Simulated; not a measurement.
# 3-layer 1T-PtS2 (AA) in a perpendicular field

Aim: how the 3-layer 1T-PtS2 (AA) screens a field along its normal, and what the field does to its bands. A positive field points along +c.

Main program and level: unnamed code; plane-wave DFT, PBE-D3(BJ), built-in PAW.

## 1. The structure

The cell holds 9 atoms: 6 S and 3 Pt. Its edges and angles: a = 3.570 Å, b = 3.570 Å, c = 55.042 Å, α = 90.0°, β = 90.0°, γ = 120.0°. Regions: layer 1: 1T-PtS2, 3 atoms (2 S and 1 Pt); layer 2: 1T-PtS2, 3 atoms (2 S and 1 Pt); layer 3: 1T-PtS2, 3 atoms (2 S and 1 Pt). Vacuum lies along c.

## 2. Relaxing the slab

The starting cell is a guess, so the in-plane lattice and the atoms are relaxed first, with the slab cut off from its images along the normal.

input.yaml

```yaml
crystal:
  lattice:
    - [3.57, 0.0, 0.0]
    - [-1.785, 3.0917106915, 0.0]
    - [0.0, 0.0, 55.0422591826]
  atoms:
    - { symbol: S, position: [0.6666666667, 0.3333333333, 0.390608967] }
    - { symbol: Pt, position: [0.0, 0.0, 0.4089047858] }
    - { symbol: S, position: [0.3333333333, 0.6666666667, 0.4272006045] }
    - { symbol: S, position: [0.6666666667, 0.3333333333, 0.4817041813] }
    - { symbol: Pt, position: [0.0, 0.0, 0.5] }
    - { symbol: S, position: [0.3333333333, 0.6666666667, 0.5182958187] }
    - { symbol: S, position: [0.6666666667, 0.3333333333, 0.5727993955] }
    - { symbol: Pt, position: [0.0, 0.0, 0.5910952142] }
    - { symbol: S, position: [0.3333333333, 0.6666666667, 0.609391033] }
  periodic: [true, true, false]
kpoints:
  mp_grid: { grid: [12, 12, 1] }
hamiltonian:
  xc: pbe
  dispersion: d3bj
scf:
  occupations: { method: fermi_dirac, width: 0.05 }
  convergence: { dr2_threshold: 1.0e-09 }
relax:
  f_tol: 0.004
  max_steps: 90
  cell: {}
output:
  write_potential: true
  write_density: true
  volumetric_format: npy
```

Run with:

```sh
$ dft run input.yaml --threads 4 --pin off --max-ram 8192MiB --backend cpu --events-out ev --progress --plain --runs-dir out
```

Numbers of over 12 decimals in the logs are rounded to 6 here.

Output:

```text
Warning: relax.cell: scf.convergence.dr2_threshold = 1e-9 eV is looser than the 1.85238092456e-10 eV advised for a relaxation that steers and ends on the stress (1e-10 eV for each atom of the cell: 9, times the square of relax.cell.stress_2d_tol = 0.05 N/m over 22.0 Å (the atoms' height at the walk's start and 5 Å past either face), 2.268e-2 GPa, over a crystal's default 0.05). What an SCF threshold leaves in a stress goes as its square root, and in the free energy as the threshold itself, and one threshold admits the most on a small cell: [figures from the program's tests cut] Set scf.convergence.dr2_threshold to 1.85238092456e-10 eV or tighter. [rest of the remark cut]
Engine: dft, x86_64-unknown-linux-gnu
Pseudopotentials: kind: paw
Pseudopotential: S, paw, valence charge 6, recommended cutoff 420 eV (normal), S.paw
Pseudopotential: Pt, paw, valence charge 18, recommended cutoff 420 eV (normal), Pt.paw
Functional definition: PBE
  parameter kappa = 0.804
  parameter beta = 0.066725
  exchange = pbe_x(kappa = kappa, mu = beta*pi^2/3)
  correlation = pbe_c(beta = beta)
Crystal: 9 atoms, lattice volume = 607.524 Å³
Basis set: ecut = 420 eV, 11709 PW (Γ), exchange–correlation on 48×48×750 points (8 copies of the dense FFT grid, shifted against one another)
Bands: 54, of which v1, the nominal top of the filled ones, is band 45 counted from 1 (44 counted from 0)
Symmetry: 12 space group operations
Space group: P-3m1 (ITA 164), of the structure as read, at distance tolerance 8.5e-5 Å
k-points: 19 of 144
Non-local potential: S, projectors of the file, l = 0: 2, l = 1: 2, l = 2: 2
Non-local potential: Pt, projectors of the file, l = 0: 3, l = 1: 2, l = 2: 2, l = 3: 1
PAW form: soft (Blöchl's): semilocal exchange-correlation on the pseudo side does not see the compensation charge
PAW one-centre angular grid: S, 110 points (default); XC on 64 Gauss nodes
PAW one-centre angular grid: Pt, 590 points (default); XC on 64 Gauss nodes
Initial density: superposition of atomic densities (neutral atoms: chi_scale 0, normalization atom), corrected by the library's trained network
Initial wavefunctions: pseudopotential atomic-orbital guess
Functional: x = pbe(κ = 0.804, μ = 0.219515), c = pbe(β = 0.066725)
SCF iter   1: F=—  HF=-42986.002049 eV  |F-HF|=—  |Δ(HF+E_count)|=         —  Δρ=2.36e-3  dr2=6.39e-2  ethr=1.77e-3  ⟨swp⟩=19.8  Hψ=8269  notcnv=0
preconditioner: auto → Resta (q_TF=auto, 1.985 Å⁻¹)  ε∞=2.7  [insulator: Δε(μ)=1.132 eV  Ē_g=9.355 eV  σ=0.050 eV  W_gap=1.00  n_scr=34 (ndim 8)  ℏωp=12.2 eV  f_vac=0.718  D(μ)=0.00/eV (n_scr^D=0)  ε∞_Penn≈2.7  vacuum switching on, ρ_ref=6.3e-3 e/Å³]
SCF iter   2: F=—  HF=-42985.988786 eV  |F-HF|=—  |Δ(HF+E_count)|=   1.33e-2  Δρ=1.20e-3  dr2=9.01e-3  ethr=7.10e-5  ⟨swp⟩=3.9  Hψ=2690  notcnv=0  defer=39
SCF iter   3: F=—  HF=-42985.988858 eV  |F-HF|=—  |Δ(HF+E_count)|=   7.20e-5  Δρ=5.43e-4  dr2=3.57e-3  ethr=1.00e-5  ⟨swp⟩=2.9  Hψ=2183  notcnv=0  defer=39
SCF iter   4: F=—  HF=-42985.988819 eV  |F-HF|=—  |Δ(HF+E_count)|=   3.86e-5  Δρ=2.19e-4  dr2=5.02e-4  ethr=3.97e-6  ⟨swp⟩=2.6  Hψ=1690  notcnv=0  defer=39
SCF iter   5: F=—  HF=-42985.988906 eV  |F-HF|=—  |Δ(HF+E_count)|=   8.65e-5  Δρ=1.26e-4  dr2=2.44e-4  ethr=5.57e-7  ⟨swp⟩=3.4  Hψ=2052  notcnv=0  defer=39
SCF iter   6: F=—  HF=-42985.988896 eV  |F-HF|=—  |Δ(HF+E_count)|=   9.27e-6  Δρ=2.87e-5  dr2=1.03e-5  ethr=2.71e-7  ⟨swp⟩=3.2  Hψ=1793  notcnv=0  defer=39
SCF iter   7: F=—  HF=-42985.988798 eV  |F-HF|=—  |Δ(HF+E_count)|=   9.87e-5  Δρ=7.26e-6  dr2=4.80e-7  ethr=1.14e-8  ⟨swp⟩=3.5  Hψ=2334  notcnv=0  defer=39
SCF iter   8: F=—  HF=-42985.988733 eV  |F-HF|=—  |Δ(HF+E_count)|=   6.49e-5  Δρ=2.85e-6  dr2=5.86e-8  ethr=5.33e-10  ⟨swp⟩=3.2  Hψ=2366  notcnv=0  defer=39
SCF iter   9: F=—  HF=-42985.988733 eV  |F-HF|=—  |Δ(HF+E_count)|=  4.22e-10  Δρ=1.58e-6  dr2=1.87e-8  ethr=6.51e-11  ⟨swp⟩=3.3  Hψ=2430  notcnv=0  defer=39
SCF iter  10: F=—  HF=-42985.988733 eV  |F-HF|=—  |Δ(HF+E_count)|=  3.71e-10  Δρ=4.22e-7  dr2=1.09e-9  ethr=2.08e-11  ⟨swp⟩=2.7  Hψ=1851  notcnv=0  defer=39
SCF iter  11: F=-42985.988733 eV  HF=-42985.988733 eV  |F-HF|=1.24e-10  |Δ(HF+E_count)|=   1.03e-9  Δρ=1.17e-7  dr2=9.86e-11  ethr=1.11e-12  ⟨swp⟩=11.9  Hψ=8652  notcnv=0
SCF 1 converged in 11 iterations: F = -42985.988733 eV  dr2 = 9.86e-11
  greatest PAW one-centre occupation: 1.000 electrons in one spin orbital (limit 2), on the Pt atom at site 4 (counted from 0), in its partial waves of l = 0
relax step   1: F+E_penalty+E_count = -42985.98873280 eV  Δ(F+E_penalty+E_count) = +0.000e0 eV  max|allowed force component| = 3.088e0 eV/Å  Δτ_max = 0.0000 Å  P = +29.029 N/m  Ω = 607.524 Å³  fix = [c, alpha, beta]  reactions: c +0.000 N/m  (11 SCF iters, accepted)
Crystal: 9 atoms, lattice volume = 612.375 Å³
Basis set: ecut = 420 eV, 11781 PW (Γ), exchange–correlation on 48×48×750 points (8 copies of the dense FFT grid, shifted against one another)
Initial density: handed on by an earlier stage of this run
Initial wavefunctions: those handed on with the density
iter 1 solved again at ethr=2.50e-4 eV; its pass at ethr=3.10e-3 eV (dr2=2.25e-1 eV) is discarded
SCF iter   1: F=—  HF=-42987.934336 eV  |F-HF|=—  |Δ(HF+E_count)|=         —  Δρ=8.43e-3  dr2=2.48e-1  ethr=2.50e-4  ⟨swp⟩=2.6  Hψ=7164  notcnv=0
preconditioner: auto → Resta (q_TF=auto, 1.982 Å⁻¹)  ε∞=3.0  [insulator: Δε(μ)=0.777 eV  Ē_g=8.598 eV  σ=0.050 eV  W_gap=1.00  n_scr=34 (ndim 8)  ℏωp=12.2 eV  f_vac=0.713  D(μ)=0.00/eV (n_scr^D=0)  ε∞_Penn≈3.0  vacuum switching on, ρ_ref=5.4e-3 e/Å³]
SCF iter   2: F=—  HF=-42987.896023 eV  |F-HF|=—  |Δ(HF+E_count)|=   3.83e-2  Δρ=4.70e-3  dr2=9.00e-2  ethr=2.50e-4  ⟨swp⟩=2.9  Hψ=1771  notcnv=0
SCF iter   3: F=—  HF=-42987.890855 eV  |F-HF|=—  |Δ(HF+E_count)|=   5.17e-3  Δρ=2.25e-3  dr2=5.31e-2  ethr=9.99e-5  ⟨swp⟩=3.2  Hψ=2123  notcnv=0  defer=15
SCF iter   4: F=—  HF=-42987.888161 eV  |F-HF|=—  |Δ(HF+E_count)|=   2.69e-3  Δρ=9.16e-4  dr2=2.53e-2  ethr=5.90e-5  ⟨swp⟩=3.3  Hψ=1814  notcnv=0  defer=23
SCF iter   5: F=—  HF=-42987.885977 eV  |F-HF|=—  |Δ(HF+E_count)|=   2.18e-3  Δρ=3.74e-4  dr2=6.28e-4  ethr=2.82e-5  ⟨swp⟩=2.3  Hψ=1422  notcnv=0  defer=23
SCF iter   6: F=—  HF=-42987.886160 eV  |F-HF|=—  |Δ(HF+E_count)|=   1.83e-4  Δρ=1.41e-4  dr2=2.79e-4  ethr=6.98e-7  ⟨swp⟩=3.1  Hψ=2398  notcnv=0  defer=23
SCF iter   7: F=—  HF=-42987.886121 eV  |F-HF|=—  |Δ(HF+E_count)|=   3.85e-5  Δρ=6.16e-5  dr2=5.21e-5  ethr=3.10e-7  ⟨swp⟩=1.9  Hψ=1572  notcnv=0  defer=23
[...]
SCF iter   9: F=—  HF=-42987.958207 eV  |F-HF|=—  |Δ(HF+E_count)|=   6.58e-5  Δρ=1.05e-5  dr2=7.56e-7  ethr=8.12e-9  ⟨swp⟩=3.1  Hψ=2200  notcnv=0  defer=18
SCF iter  10: F=—  HF=-42987.958207 eV  |F-HF|=—  |Δ(HF+E_count)|=   8.68e-8  Δρ=1.64e-6  dr2=2.51e-8  ethr=8.41e-10  ⟨swp⟩=3.6  Hψ=2444  notcnv=0  defer=18
SCF iter  11: F=—  HF=-42987.958207 eV  |F-HF|=—  |Δ(HF+E_count)|=   1.14e-8  Δρ=5.66e-7  dr2=2.13e-9  ethr=2.79e-11  ⟨swp⟩=3.0  Hψ=2328  notcnv=0  defer=18
SCF iter  12: F=-42987.958207 eV  HF=-42987.958207 eV  |F-HF|=2.18e-10  |Δ(HF+E_count)|=  9.68e-10  Δρ=2.55e-7  dr2=4.33e-10  ethr=1.11e-12  ⟨swp⟩=11.6  Hψ=8499  notcnv=0
SCF 3 converged in 12 iterations: F = -42987.958207 eV  dr2 = 4.33e-10
relax step   3: F+E_penalty+E_count = -42987.95820657 eV  Δ(F+E_penalty+E_count) = -7.229e-2 eV  max|allowed force component| = 1.234e-1 eV/Å  Δτ_max = 0.1921 Å  P = +1.130 N/m  Ω = 600.329 Å³  energy of the carried Pulay correction = +4.829e-4 eV  fix = [c, alpha, beta]  reactions: c +0.000 N/m  (12 SCF iters, accepted)
[...]
relax step   4: F+E_penalty+E_count = -42987.96689722 eV  Δ(F+E_penalty+E_count) = -8.691e-3 eV  max|allowed force component| = 5.524e-2 eV/Å  Δτ_max = 0.0806 Å  P = +0.384 N/m  Ω = 604.435 Å³  energy of the carried Pulay correction = +2.066e-4 eV  fix = [c, alpha, beta]  reactions: c +0.000 N/m  (11 SCF iters, accepted)
[...]
relax step   5: F+E_penalty+E_count = -42987.96831469 eV  Δ(F+E_penalty+E_count) = -1.417e-3 eV  max|allowed force component| = 5.791e-3 eV/Å  Δτ_max = 0.0641 Å  P = +0.005 N/m  Ω = 606.865 Å³  energy of the carried Pulay correction = +4.397e-5 eV  fix = [c, alpha, beta]  reactions: c +0.000 N/m  (11 SCF iters, accepted)
[...]
relax step   6: F+E_penalty+E_count = -42987.96837318 eV  Δ(F+E_penalty+E_count) = -5.849e-5 eV  max|allowed force component| = 2.065e-3 eV/Å  Δτ_max = 0.0120 Å  P = -0.014 N/m  Ω = 606.820 Å³  energy of the carried Pulay correction = +4.701e-5 eV  fix = [c, alpha, beta]  reactions: c -0.000 N/m  (9 SCF iters, accepted)
Initial wavefunctions: pseudopotential atomic-orbital guess (no wavefunctions were taken with the density)
iter 1 solved again at ethr=9.63e-8 eV; its pass at ethr=3.10e-3 eV (dr2=8.67e-5 eV) is discarded
SCF iter   1: F=—  HF=-42987.968402 eV  |F-HF|=—  |Δ(HF+E_count)|=         —  Δρ=1.32e-6  dr2=4.13e-9  ethr=9.63e-8  ⟨swp⟩=6.2  Hψ=13113  notcnv=0
eigensolver tolerance schedule: the retry pair's looser diagonalisation over-reported the residual by 20971.40 of it (diagonalisation noise at 1.87 of the residual, at the tolerance the schedule requests for it); recorded, not acted on — ethr = c·dr2/N_el stays at c = 1.0e-1
preconditioner: auto → Resta (q_TF=auto, 1.985 Å⁻¹)  ε∞=3.0  [insulator: Δε(μ)=0.633 eV  Ē_g=8.587 eV  σ=0.050 eV  W_gap=1.00  n_scr=34 (ndim 8)  ℏωp=12.2 eV  f_vac=0.722  D(μ)=0.01/eV (n_scr^D=0)  ε∞_Penn≈3.0  vacuum switching on, ρ_ref=5.3e-3 e/Å³]
SCF iter   2: F=—  HF=-42987.968339 eV  |F-HF|=—  |Δ(HF+E_count)|=   6.25e-5  Δρ=8.56e-7  dr2=1.70e-9  ethr=4.59e-12  ⟨swp⟩=6.2  Hψ=4747  notcnv=0
SCF iter   3: F=-42987.968339 eV  HF=-42987.968339 eV  |F-HF|=6.55e-11  |Δ(HF+E_count)|=  3.42e-10  Δρ=5.54e-7  dr2=6.47e-10  ethr=1.11e-12  ⟨swp⟩=19.7  Hψ=9073  notcnv=0
SCF 7 converged in 3 iterations: F = -42987.968339 eV  dr2 = 6.47e-10
relax step   7: F+E_penalty+E_count = -42987.96833945 eV  Δ(F+E_penalty+E_count) = +3.373e-5 eV  max|allowed force component| = 2.073e-3 eV/Å  Δτ_max = 0.0000 Å  P = -0.026 N/m  Ω = 606.820 Å³  fix = [c, alpha, beta]  reactions: c -0.000 N/m  stress off target by 2.64e-2 N/m on what of the cell is left free  SCF on the basis re-selected at this cell (its energy is not comparable with the rows above)  (3 SCF iters)
basis re-selected at this cell: Δ(F+E_penalty+E_count) = +3.373e-5 eV, ΔP = -0.012 N/m vs the last step (what re-selecting the basis moved, of the pressure what is left beyond the Pulay correction that the steps carried, after the strain that the cell walked since its last selection, with what the two solves' SCF thresholds leave and, on support functions, any second-order correction that the steps lacked; it is no m [...]
WARN: The output density's exchange-correlation potential varies sharply where the density is thin. Do not read a vacuum level from v_tot or v_xc, or from such a field of the output density. On a cell that repeats whose density bears no net charge and no dipole along the vacuum's axis use v_es (v_loc + v_h of the components); under efield.dipole_correction with no amplitude use v_es + v_field, which holds any externa [...]
SCF converged after 3 iterations
Free energy (F): -42987.968339 eV
Harris-Foulkes:  -42987.968339 eV  (|F-HF|=6.55e-11)
Internal energy: -42987.968094 eV  (E = F + TS)
E sigma→0 (E₀):  -42987.968217 eV
Entropy (-TS):   -0.000246 eV (-0.027 meV/atom)
Fermi energy:    -5.121193 eV
--- Per-component energies (eV) ---
  E_band       = -2432.579903
  E_kinetic    = 2551.497975
  E_local      = -619389.093786  (includes V_loc(G=0)·N_el)
  E_nonlocal   = 765.912243
  E_hartree    = 307983.059060
  E_xc         = -1368.416550
  E_vxc        = -1433.920944  (∫ρ·V_xc dr)
  E_paw        = -31961.660510  (= ΣΔE_a)
  E_vpaw       = -893.094253  (= ΣTr[D̂ρ^β])
  E_aug_tail   = 0.000567  (compensation charges beyond the density's cutoff)
  E_ewald      = 298434.206280
  E_disp       = -3.473373  (pairwise vdW)
  E_smearing   = -0.000246  (= −TS)
  E_closure    = -0.000000  (closes the sum)
  Σ components = -42987.968339   (vs F -42987.968339, Δ=0.00e0)
--- Forces (eV/Å), atoms counted from 1 ---
  atom   1  S     -0.00000000    -0.00000000    -0.00101726
  atom   2  Pt     0.00000000     0.00000000     0.00084047
  atom   3  S      0.00000000     0.00000000     0.00128984
  atom   4  S      0.00000000    -0.00000000    -0.00207264
  atom   5  Pt     0.00000000     0.00000000     0.00000000
  atom   6  S      0.00000000     0.00000000     0.00207264
  atom   7  S     -0.00000000    -0.00000000    -0.00128984
  atom   8  Pt     0.00000000    -0.00000000    -0.00084047
  atom   9  S      0.00000000     0.00000000     0.00101726
  max |Σ_I F_I| component: 1.04e-17 eV/Å
--- 2D stress c σ (N/m, compression-positive) ---
       -0.026364      -0.000000       0.000000
       -0.000000      -0.026364      -0.000000
        0.000000      -0.000000      -0.000000
  P = ½ c Tr σ = -0.0264 N/m
--- Band table (eV; the first three rows and the last of 19) ---
  k-point 0: bands = [... 41 lower, -6.6411, -6.6411, -6.1973, -5.4570, -3.6377, -3.6377, -3.2365, -3.2365, ... 5 higher]
  k-point 1: bands = [... 41 lower, -6.5959, -6.5710, -5.7700, -5.4148, -3.9393, -3.7790, -3.6420, -3.3456, ... 5 higher]
  k-point 2: bands = [... 41 lower, -6.5556, -6.5436, -5.9306, -5.5076, -4.2697, -4.1477, -4.0268, -3.9458, ... 5 higher]
  k-point 18: bands = [... 41 lower, -7.2168, -7.2168, -6.9710, -6.9710, -4.6963, -4.6963, -4.0848, -4.0848, ... 5 higher]
  the weakly bound empty levels are not read free of the cell's end (no_gap_told)
--- Relaxed structure (6 steps of the walk, 6 accepted, 1 SCFs on fresh bases) ---
  F+E_penalty+E_count = -42987.96833945 eV   max|allowed force component| = 2.073e-3 eV/Å   (the final SCF, on the basis selected at the relaxed cell)
  cell:  # Å, volume = 606.8195 Å³
    - [3.567930, 0.0, 0]
    - [-1.783965, 3.089918, 0]
    - [0, 0, 55.0422591826]
  atoms:
    - { symbol: S, position: [0.666667, 0.333333, 0.391793] }
    - { symbol: Pt, position: [0, 0, 0.414274] }
    - { symbol: S, position: [0.333333, 0.666667, 0.436169] }
    - { symbol: S, position: [0.666667, 0.333333, 0.477930] }
    - { symbol: Pt, position: [0, 0, 0.500000] }
    - { symbol: S, position: [0.333333, 0.666667, 0.522070] }
    - { symbol: S, position: [0.666667, 0.333333, 0.563831] }
    - { symbol: Pt, position: [0, 0, 0.585726] }
    - { symbol: S, position: [0.333333, 0.666667, 0.608207] }
```

Elapsed: 2.4 min, on 4 threads of AMD EPYC (Zen 3), shared host; peak memory 1.4 GiB; 8.8 min of CPU time.

Step by step:

| step | energy less that of the first step (eV) | largest force component (eV/Å) | volume (Å³) |
| --- | --- | --- | --- |
| 1 | 0.0000 | 3.0881 | 607.52 |
| 2 | -1.8972 | 0.4176 | 612.37 |
| 3 | -1.9695 | 0.1234 | 600.33 |
| 4 | -1.9782 | 0.0552 | 604.43 |
| 5 | -1.9796 | 0.0058 | 606.87 |
| 6 | -1.9796 | 0.0021 | 606.82 |
| 7* | -1.9796 | 0.0021 | 606.82 |

Relaxation steps marked * repeat the geometry before them on a plane-wave basis chosen anew for their cell, so energy and pressure can jump there.

The run keeps the 12 symmetry operations that it works with, so distortions that break them were not tested.

| cell as run | before | after | change |
| --- | --- | --- | --- |
| a (Å) | 3.570 | 3.568 | -0.1 % |
| b (Å) | 3.570 | 3.568 | -0.1 % |

The atoms that moved most (Å, along periodic axes as changes of fractional coordinates times the final cell, across vacuum about the mean position):

| atom | dx | dy | dz | length |
| --- | --- | --- | --- | --- |
| S7 | 0.000 | 0.000 | -0.494 | 0.494 |
| S3 | 0.000 | 0.000 | 0.494 | 0.494 |
| Pt2 | 0.000 | 0.000 | 0.296 | 0.296 |
| Pt8 | 0.000 | 0.000 | -0.296 | 0.296 |
| S4 | 0.000 | 0.000 | -0.208 | 0.208 |
| S6 | 0.000 | 0.000 | 0.208 | 0.208 |
| S9 | 0.000 | 0.000 | -0.065 | 0.065 |
| S1 | 0.000 | 0.000 | 0.065 | 0.065 |

Final coordinates:

```cif
data_structure
_symmetry_space_group_name_H-M 'P 1'
_symmetry_Int_Tables_number 1
_cell_length_a 3.5679
_cell_length_b 3.5679
_cell_length_c 55.0423
_cell_angle_alpha 90.000
_cell_angle_beta 90.000
_cell_angle_gamma 120.000
_cell_volume 606.82
loop_
_atom_site_label
_atom_site_type_symbol
_atom_site_fract_x
_atom_site_fract_y
_atom_site_fract_z
_atom_site_occupancy
S1 S 0.66667 0.33333 0.39179 1
Pt2 Pt 0.00000 0.00000 0.41427 1
S3 S 0.33333 0.66667 0.43617 1
S4 S 0.66667 0.33333 0.47793 1
Pt5 Pt 0.00000 0.00000 0.50000 1
S6 S 0.33333 0.66667 0.52207 1
S7 S 0.66667 0.33333 0.56383 1
Pt8 Pt 0.00000 0.00000 0.58573 1
S9 S 0.33333 0.66667 0.60821 1
```

This step gave:

| Quantity | Value |
| --- | --- |
| energy at zero smearing | -42987.9682 eV |

The lattice constant a goes from 3.570 to 3.568 Å.

(Continued in part 2 of 2.)

[Logs are printed without paths, hosts, clocks, repeated set-up lines and the standing remarks that a program may print on its own settings, such as how far it seeks lower states.]

[Hosts, paths, dates, database ids (printed as entryN), source tags and the programs' standing remarks are cut or masked in the printed files.]

[Maps of the electrostatic potential energy from the program leave out the sawtooth potential of an applied field or a dipole correction, so their vacuum need not be flat; planar profiles and work functions include it.]
